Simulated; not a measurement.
# Simulated STM of honeycomb BP on Zr(0001)

What would an STM show on honeycomb BP on Zr(0001) at several biases?

Program: an electronic-structure code. Level of theory: plane-wave DFT, PBE-D3(BJ), built-in PAW, in the first sound run; inputs show where later runs differ. Results are calculated unless marked as measured.

This is a report of a sequence of runs, with most program output left out.

### 1. The starting structure

The cell holds 6 atoms: 4 Zr, 1 P and 1 B. Its edges and angles: a = 3.210 Å, b = 3.210 Å, c = 27.718 Å, α = 90.0°, β = 90.0°, γ = 120.0°. Vacuum lies along c.

### 2. Relaxing the slab

The structure is relaxed first, because levels and dipoles at a surface follow the positions of the outer atoms.

Contents of input.yaml:

```yaml
crystal:
  lattice:
    - [3.21, 0.0, 0.0]
    - [-1.605, 2.7799415461, 0.0]
    - [0.0, 0.0, 27.718085]
  atoms:
    - { symbol: Zr, position: [0.33333333, 0.66666667, 0.3066589918] }
    - { symbol: Zr, position: [0.0, 0.0, 0.3994754688] }
    - { symbol: Zr, position: [0.33333333, 0.66666667, 0.4922919459] }
    - { symbol: Zr, position: [0.0, 0.0, 0.5851084229] }
    - { symbol: P, position: [0.0, 0.0, 0.6933410082] }
    - { symbol: B, position: [0.66666666, 0.33333334, 0.6933410082] }
kpoints:
  mp_grid: { grid: [10, 10, 1] }
hamiltonian:
  xc: pbe
  dispersion: d3bj
scf:
  occupations: { method: fermi_dirac, width: 0.1 }
  convergence: { dr2_threshold: 1.0e-08 }
efield:
  axis: 3
  dipole_correction: true
  ramp_position: 0.97
  ramp_width: 0.06
relax:
  f_tol: 0.015
  max_steps: 90
  constraints: [{ sites: [0, 1] }]
output:
  write_potential: true
  write_density: true
  volumetric_format: npy
```

Run with:

```
dft run input.yaml --threads 2 --pin off --max-ram 3072MiB --backend cpu --events-out ev --progress --plain --runs-dir out
```

The job ended after 81 s (2 threads of Arm Neoverse N1, shared host; peak memory 0.49 GiB; 2.6 min of CPU time).

Step by step:

```csv
step,energy less that of the first step (eV),largest force component (eV/Å)
1,0.0000,0.9480
2,-0.3200,0.9142
3,-0.5334,1.1151
4,-0.7730,0.7662
5,-0.8512,0.3385
6,-0.9032,0.1730
7,-0.9137,0.0878
8,-0.9153,0.0076
```

The run keeps the 6 symmetry operations that it works with, so distortions that break them were not tested.

The atoms that moved most (Å):

```csv
atom,dx,dy,dz,length
B6,0.000,0.000,-1.093,1.093
P5,0.000,0.000,-0.392,0.392
Zr4,0.000,0.000,0.053,0.053
Zr3,0.000,0.000,-0.034,0.034
```

The relaxed structure:

```cif
data_structure
_symmetry_space_group_name_H-M 'P 1'
_symmetry_Int_Tables_number 1
_cell_length_a 3.2100
_cell_length_b 3.2100
_cell_length_c 27.7181
_cell_angle_alpha 90.000
_cell_angle_beta 90.000
_cell_angle_gamma 120.000
_cell_volume 247.35
loop_
_atom_site_label
_atom_site_type_symbol
_atom_site_fract_x
_atom_site_fract_y
_atom_site_fract_z
_atom_site_occupancy
Zr1 Zr 0.33333 0.66667 0.30666 1
Zr2 Zr 0.00000 0.00000 0.39948 1
Zr3 Zr 0.33333 0.66667 0.49107 1
Zr4 Zr 0.00000 0.00000 0.58704 1
P5 P 0.00000 0.00000 0.67922 1
B6 B 0.66667 0.33333 0.65389 1
```

Numbers from this step:

```yaml
energy_at_zero_smearing: -17648.8818 eV
work_function_upper_face: 5.293 eV
work_function_lower_face: 4.212 eV
dipole_along_the_normal: -0.05334 e·Å
step_between_the_vacuum_levels: 1.082 eV
```

The relaxation took 8 steps and lowered the energy by 0.92 eV; the largest force on the free atoms ends at 0.0076 eV/Å.

The work function of the upper face is 5.29 eV.

### 3. Images and spectra

This step: plane-wave DFT, PBE-D3(BJ), built-in PAW; Tersoff-Hamann images.

In the Tersoff-Hamann model the current follows the density of the states between the Fermi level and the bias, at the tip's place. That density is a faint tail, so the mesh is dense, empty bands are added and converged tightly, and narrow windows give the spectrum.

Contents of input.yaml:

```yaml
crystal:
  lattice:
    - [3.21, 0.0, 0.0]
    - [-1.605, 2.7799415461, 0.0]
    - [0.0, 0.0, 27.718085]
  atoms:
    - { symbol: Zr, position: [0.3333333333, 0.6666666667, 0.3066589918] }
    - { symbol: Zr, position: [0.0, 0.0, 0.3994754688] }
    - { symbol: Zr, position: [0.3333333333, 0.6666666667, 0.4910713563] }
    - { symbol: Zr, position: [0.0, 0.0, 0.5870380079] }
    - { symbol: P, position: [0.0, 0.0, 0.6792162374] }
    - { symbol: B, position: [0.6666666667, 0.3333333333, 0.6538939454] }
kpoints:
  mp_grid: { grid: [24, 24, 1] }
hamiltonian:
  xc: pbe
  dispersion: d3bj
scf:
  occupations: { method: fermi_dirac, width: 0.05 }
  convergence: { dr2_threshold: 1.0e-09 }
  n_extra_bands: 15
efield:
  axis: 3
  dipole_correction: true
  ramp_position: 0.97
  ramp_width: 0.06
output:
  band_densities:
    - { e_range: [-0.2, 0] }
    - { e_range: [-0.7, 0] }
    - { e_range: [-1.5, 0] }
    - { e_range: [0, 0.2] }
    - { e_range: [0, 0.7] }
    - { e_range: [0, 1.5] }
    - { e_range: [-2.0, -1.8] }
    - { e_range: [-1.8, -1.6] }
    - { e_range: [-1.6, -1.4] }
    - { e_range: [-1.4, -1.2] }
    - { e_range: [-1.2, -1.0] }
    - { e_range: [-1.0, -0.8] }
    - { e_range: [-0.8, -0.6] }
    - { e_range: [-0.6, -0.4] }
    - { e_range: [-0.4, -0.2] }
    - { e_range: [0.2, 0.4] }
    - { e_range: [0.4, 0.6] }
    - { e_range: [0.6, 0.8] }
    - { e_range: [0.8, 1.0] }
    - { e_range: [1.0, 1.2] }
    - { e_range: [1.2, 1.4] }
    - { e_range: [1.4, 1.6] }
    - { e_range: [1.6, 1.8] }
    - { e_range: [1.8, 2.0] }
  band_residual_tolerance: 0.0001
  dos: { projected: true, e_range: [-5, 4] }
  write_potential: true
  write_density: true
  volumetric_format: npy
```

Elapsed: 80 s, on 2 threads; peak memory 0.95 GiB; 2.6 min of CPU time.

Numbers from this step:

```
energy at zero smearing        : -17648.8833 eV
work function, upper face      : 5.329 eV
work function, lower face      : 4.215 eV
dipole along the normal        : -0.05492 e·Å
decay constant at -0.2 V       : 1.356 Å⁻¹
decay constant at -0.7 V       : 1.405 Å⁻¹
decay constant at -1.5 V       : 1.453 Å⁻¹
decay constant at +0.2 V       : 1.323 Å⁻¹
decay constant at +0.7 V       : 1.266 Å⁻¹
decay constant at +1.5 V       : 1.177 Å⁻¹
step between the vacuum levels : 1.114 eV
```

Tip height over the top atom over a1 and a2. Constant current at the density 3.070e-07 e/Å^3, sample bias +0.2 V.

Ten even steps from '0' (4.40 Å) to '9' (4.60 Å):
```
999887654333333456788999
998876554333334556788999
988776543333334567788999
887765443333344567788888
776654433333344566778888
665544333233344556677777
555443332233344555666666
544333322233334455555555
433333222233333444444444
333333333333333333333333
233333333333322222222222
233333333333222211111222
233344443332221111111122
334444444332211000001122
445555554432210000001223
555666555432110000011234
566776655432110000112345
677777665432110001123456
788887765432110011234567
888888765432111112345678
999988765432211223456788
999988765432222234567889
999988765432222345678899
999987655432223455678999
```
Columns: a1 from 0 to 0.958; rows upwards: a2 from 0 to 0.958.

Tip height over the top atom over a1 and a2. Constant current at the density 5.252e-05 e/Å^3, sample bias +0.7 V.

Ten even steps from '0' (2.69 Å) to '9' (3.21 Å):
```
999987765433334567789999
999887654433344567889999
998876654333345667889999
888766543333345667888999
877665433333345667788888
776654332223345667778887
665543322223345566777777
554433222223344556666666
444333222233344455555555
433333222333334444444444
333333333333333333333333
333333333333332222222223
334444444433322111111223
444555554443221100011223
455666655443211000011234
566666665543210000012345
677777766543210000123456
778887776543210001234567
888888776543211112345677
899988876543211123456788
999998876543222234567889
999998876543222345678899
999998776543333456778999
999988765443334456788999
```
Columns: a1 from 0 to 0.958; rows upwards: a2 from 0 to 0.958.

Tip height over the top atom over a1 and a2. Constant current at the density 4.331e-07 e/Å^3, sample bias -0.2 V.

Ten even steps from '0' (4.38 Å) to '9' (4.61 Å):
```
999887654433334456788999
998876654333334566788999
988776544333344567788999
887765543333345567788888
776655433333345566778888
766554333333345566777777
655443333333344556666666
544433333333344455555555
443333333333334444444444
333333333333333333333333
333333333333333222222223
233333333333222221112222
333444444333221111111122
344455544433211000001123
445555554432210000001223
556666655432210000012234
666776665432110000112345
777777765432110001123456
788887765432110011234567
888888765432211122345678
999988765432211223456788
999988765432222234567889
999988765433223345678899
999987765433233456778999
```
Columns: a1 from 0 to 0.958; rows upwards: a2 from 0 to 0.958.

Tip height over the top atom over a1 and a2. Constant current at the density 1.212e-06 e/Å^3, sample bias -0.7 V.

Ten even steps from '_' (4.38 Å) to '@' (4.61 Å):
```
@@@@@@%%%%##**++====--------====++**##%%%%@@@@@@
@@@@@@%%####**++==----------==++**####%%@@@@@@@@
@@%%%%####**++====--------====++**####%%%%@@@@@@
%%%%####**++++==----------==++++**####%%%%%%%%%%
######**++++====--------====++++**######%%%%%%%%
##****++++====----------====++++****############
**++++======------------======++++**************
++======------------------======++++++++++++++++
====------------------------====================
------------------------------------------------
------------------------------::::::::::::::::--
::--------======--------::::::::::......::::::::
------============------::::................::::
--======++++++======----::....__________....::--
====++++++++++++====--::::..____________..::::--
++++**********++++==--::::..__________..::::--==
****########****++==--::....________....::--==++
##############**++==--::....______....::--==++**
##%%%%%%%%####**++==--::....____....::--==++**##
%%%%@@%%%%%%##**++==--::::......::::--==++**##%%
@@@@@@@@%%%%##**++==--::::....::::--==++**##%%%%
@@@@@@@@%%%%##**++==--::::::::::--==++**##%%%%@@
@@@@@@@@%%%%##**++==----::::----==++**##%%%%@@@@
@@@@@@@@%%####**++==----::----==++**####%%@@@@@@
```
Columns: a1 from 0 to 0.958; rows upwards: a2 from 0 to 0.958.

Density over a1 and a2. Constant height 4.5 Å over the top atom, sample bias -1.5 V.

Values in units of 1e-6 e/Å³, 12 rows by 16 columns, each cell a mean:
```
2.3 2.2 2.1 2.0 1.8 1.6 1.5 1.4 1.4 1.5 1.7 1.8 2.0 2.1 2.3 2.3
2.2 2.1 1.9 1.8 1.6 1.5 1.4 1.4 1.5 1.6 1.7 1.9 2.0 2.1 2.2 2.2
1.9 1.8 1.7 1.6 1.5 1.4 1.4 1.4 1.5 1.6 1.7 1.8 1.9 2.0 2.0 2.0
1.7 1.6 1.5 1.5 1.4 1.4 1.4 1.4 1.5 1.6 1.6 1.7 1.8 1.8 1.8 1.7
1.5 1.5 1.4 1.4 1.4 1.4 1.4 1.4 1.5 1.5 1.5 1.5 1.5 1.6 1.5 1.5
1.4 1.4 1.4 1.5 1.5 1.5 1.4 1.4 1.4 1.4 1.4 1.4 1.4 1.4 1.4 1.4
1.5 1.5 1.6 1.6 1.6 1.5 1.5 1.4 1.4 1.3 1.2 1.2 1.2 1.3 1.3 1.4
1.6 1.7 1.7 1.7 1.7 1.6 1.5 1.4 1.3 1.2 1.2 1.2 1.2 1.3 1.4 1.5
1.8 1.9 1.9 1.9 1.8 1.7 1.6 1.4 1.3 1.2 1.2 1.2 1.3 1.4 1.6 1.7
2.1 2.1 2.1 2.1 1.9 1.8 1.6 1.4 1.3 1.3 1.3 1.3 1.5 1.6 1.8 2.0
2.3 2.3 2.2 2.1 1.9 1.8 1.6 1.4 1.3 1.3 1.4 1.5 1.7 1.9 2.1 2.2
2.4 2.3 2.2 2.1 1.9 1.7 1.5 1.4 1.4 1.4 1.5 1.7 1.9 2.1 2.2 2.3
```
Columns: a1 from 0 to 0.958; rows upwards: a2 from 0 to 0.958.

The local density of states 4 A over the top atom by energy, zero at the Fermi level; values in e/(Å³ eV):

```csv
energy (eV),mean over the cell,over P (atom 5),over B (atom 6)
-1.90,3.3e-6,3.9e-6,2.8e-6
-1.70,4.8e-6,6.1e-6,3.8e-6
-1.50,3.8e-6,7.3e-6,1.6e-6
-1.30,1.8e-6,3.6e-6,7.3e-7
-1.10,2.8e-6,5.5e-6,1.4e-6
-0.90,3.1e-6,4.9e-6,2.0e-6
-0.70,1.7e-6,2.4e-6,1.4e-6
-0.50,6.4e-6,1.0e-5,4.3e-6
-0.30,9.0e-6,1.3e-5,5.7e-6
-0.10,8.4e-6,1.3e-5,5.5e-6
0.10,5.7e-6,8.5e-6,4.0e-6
0.30,3.1e-6,4.6e-6,2.1e-6
0.50,7.7e-6,9.9e-6,6.4e-6
0.70,9.4e-6,1.1e-5,8.4e-6
0.90,6.8e-6,7.9e-6,5.5e-6
1.10,1.4e-5,1.6e-5,1.2e-5
1.30,1.4e-5,1.6e-5,1.4e-5
1.50,2.7e-6,2.9e-6,2.5e-6
1.70,2.4e-6,2.6e-6,2.2e-6
1.90,9.6e-6,1.1e-5,9.0e-6
```

States from -0.2 to 0 eV. Table of planar mean of the window's density by height over the top atom:

```csv
height over the top atom (Å),planar mean of the window's density (e/Å³)
1.50,0.00154
1.75,7.9e-4
2.00,4.0e-4
2.25,2.0e-4
2.50,1.0e-4
2.75,5.0e-5
3.00,2.5e-5
3.25,1.3e-5
3.50,6.5e-6
3.75,3.3e-6
4.00,1.7e-6
4.25,8.5e-7
4.50,4.3e-7
4.75,2.2e-7
5.00,1.1e-7
5.25,5.8e-8
5.50,3.0e-8
5.75,1.5e-8
6.00,7.9e-9
6.25,4.2e-9
6.50,2.2e-9
6.75,1.2e-9
7.00,7.2e-10
```

Projected DOS per atom over height of the atomic layer and energy from the Fermi level. Layers: Zr Zr Zr Zr B P from below.

Values in states/eV, 22 rows by 6 columns, each cell a mean:
```
0.88 0.75 0.76 0.73 0.25 0.17
1.44 0.90 0.66 1.00 0.36 0.26
1.17 0.79 0.62 1.10 0.21 0.24
1.24 0.77 0.81 1.08 0.13 0.16
1.54 0.91 1.01 1.04 0.07 0.13
0.99 1.15 1.10 0.74 0.03 0.08
1.36 1.64 1.51 1.11 0.09 0.14
1.73 1.95 1.87 1.45 0.14 0.25
2.18 1.19 1.14 0.71 0.12 0.15
2.02 0.90 1.11 1.19 0.24 0.29
1.86 1.11 1.86 1.34 0.35 0.57
1.31 1.30 0.94 0.80 0.09 0.21
1.53 1.26 1.11 0.97 0.28 0.52
0.86 1.00 1.24 1.32 0.27 0.74
1.14 1.46 1.40 1.08 0.34 0.43
1.07 1.45 1.20 0.66 0.49 0.51
0.55 0.83 0.67 0.48 0.69 0.68
0.19 0.31 0.29 0.40 0.64 0.62
0.32 0.26 0.31 0.30 0.57 0.58
0.09 0.12 0.16 0.26 0.56 0.57
0.08 0.16 0.09 0.08 0.26 0.25
0.07 0.12 0.07 0.19 0.42 0.41
```
Columns: height of the atomic layer (Å) from 8.5 to 18.8 (not evenly spaced); rows upwards: energy from the Fermi level (eV) from -4.97 to 3.92.

Band density in the ca plane at fractional y = 0.000, with atoms of Zr and P within 0.2 Å of it.

Values in units of 1e-2 Å⁻³, 5 rows by 16 columns, each cell a mean:
```
0.8 1.4 1.2 0.8 1.0 0.8 1.8 2.6 1.1 0.6 2.2 0.3 0.0 0.0 0.0 0.0
0.6 0.6 0.7 0.6 1.2 0.7 0.9 1.6 0.5 0.4 0.6 0.1 0.0 0.0 0.0 0.0
0.5 0.5 0.5 0.5 1.4 0.7 0.9 1.5 0.7 0.2 0.2 0.0 0.0 0.0 0.0 0.0
0.6 0.8 0.8 0.6 1.1 0.7 1.0 1.8 0.5 0.5 1.0 0.2 0.0 0.0 0.0 0.0
0.8 1.6 1.4 0.9 1.0 0.9 2.1 2.9 1.4 0.7 2.6 0.4 0.0 0.0 0.0 0.0
```
Columns run along c (16.0 Å, from fractional 0.33 to 0.91 of the cell), rows up along a (3.2 Å). Atoms in or near the plane, at fractional coordinates: Zr at (0.40, 0.00), Zr at (0.59, 0.00), P at (0.68, 0.00).

Band density in the ca plane at fractional y = 0.000, with atoms of Zr and P within 0.2 Å of it.

Values in units of 1e-2 Å⁻³, 5 rows by 16 columns, each cell a mean:
```
2.8 6.7 6.6 5.2 7.1 4.2 5.3 8.1 3.3 2.1 7.1 1.1 0.1 0.0 0.0 0.0
2.8 3.4 3.1 3.1 6.1 3.0 3.4 5.0 1.7 1.1 1.9 0.4 0.0 0.0 0.0 0.0
2.8 2.7 2.2 2.4 6.6 2.6 3.3 4.4 1.9 0.7 0.6 0.1 0.0 0.0 0.0 0.0
2.8 4.3 4.2 3.7 6.3 3.3 3.7 5.9 1.8 1.4 3.1 0.5 0.0 0.0 0.0 0.0
2.9 7.4 6.8 5.6 7.4 4.5 6.1 8.6 4.2 2.3 8.4 1.3 0.1 0.0 0.0 0.0
```
Columns run along c (16.0 Å, from fractional 0.33 to 0.91 of the cell), rows up along a (3.2 Å). Atoms in or near the plane, at fractional coordinates: Zr at (0.40, 0.00), Zr at (0.59, 0.00), P at (0.68, 0.00).

Band density in the ca plane at fractional y = 0.000, with atoms of Zr and P within 0.2 Å of it.

Values in Å⁻³, 5 rows by 16 columns, each cell a mean:
```
0.08 0.14 0.15 0.08 0.10 0.07 0.10 0.15 0.08 0.05 0.14 0.02 0.00 0.00 0.00 0.00
0.07 0.08 0.08 0.06 0.09 0.06 0.06 0.09 0.03 0.03 0.04 0.01 0.00 0.00 0.00 0.00
0.07 0.07 0.06 0.05 0.10 0.05 0.06 0.07 0.03 0.02 0.01 0.00 0.00 0.00 0.00 0.00
0.07 0.10 0.09 0.06 0.09 0.06 0.07 0.11 0.04 0.04 0.06 0.01 0.00 0.00 0.00 0.00
0.08 0.16 0.15 0.09 0.10 0.08 0.12 0.16 0.10 0.06 0.17 0.02 0.00 0.00 0.00 0.00
```
Columns run along c (16.0 Å, from fractional 0.33 to 0.91 of the cell), rows up along a (3.2 Å). Atoms in or near the plane, at fractional coordinates: Zr at (0.40, 0.00), Zr at (0.59, 0.00), P at (0.68, 0.00).

By hand: a state at energy E under a flat barrier decays with κ = 0.512 √(barrier in eV) Å⁻¹. For the window at +0.2 V the mean barrier is 5.33 − (+0.10) = 5.23 eV, so κ = 1.17 Å⁻¹ for states at the zone centre; the fit gives 1.32 Å⁻¹. It is larger, as for states with momentum along the surface, which decay faster.

Over the biases and setpoints the corrugation runs from 0.093 to 0.77 Å.

[end of part 1 of 2]

[Logs are printed without paths, hosts, clocks, repeated set-up lines and the standing remarks that a program may print on its own settings, such as how far it seeks lower states.]

[Hosts, paths, dates, database ids (printed as entryN), source tags and the programs' standing remarks are cut or masked in the printed files.]
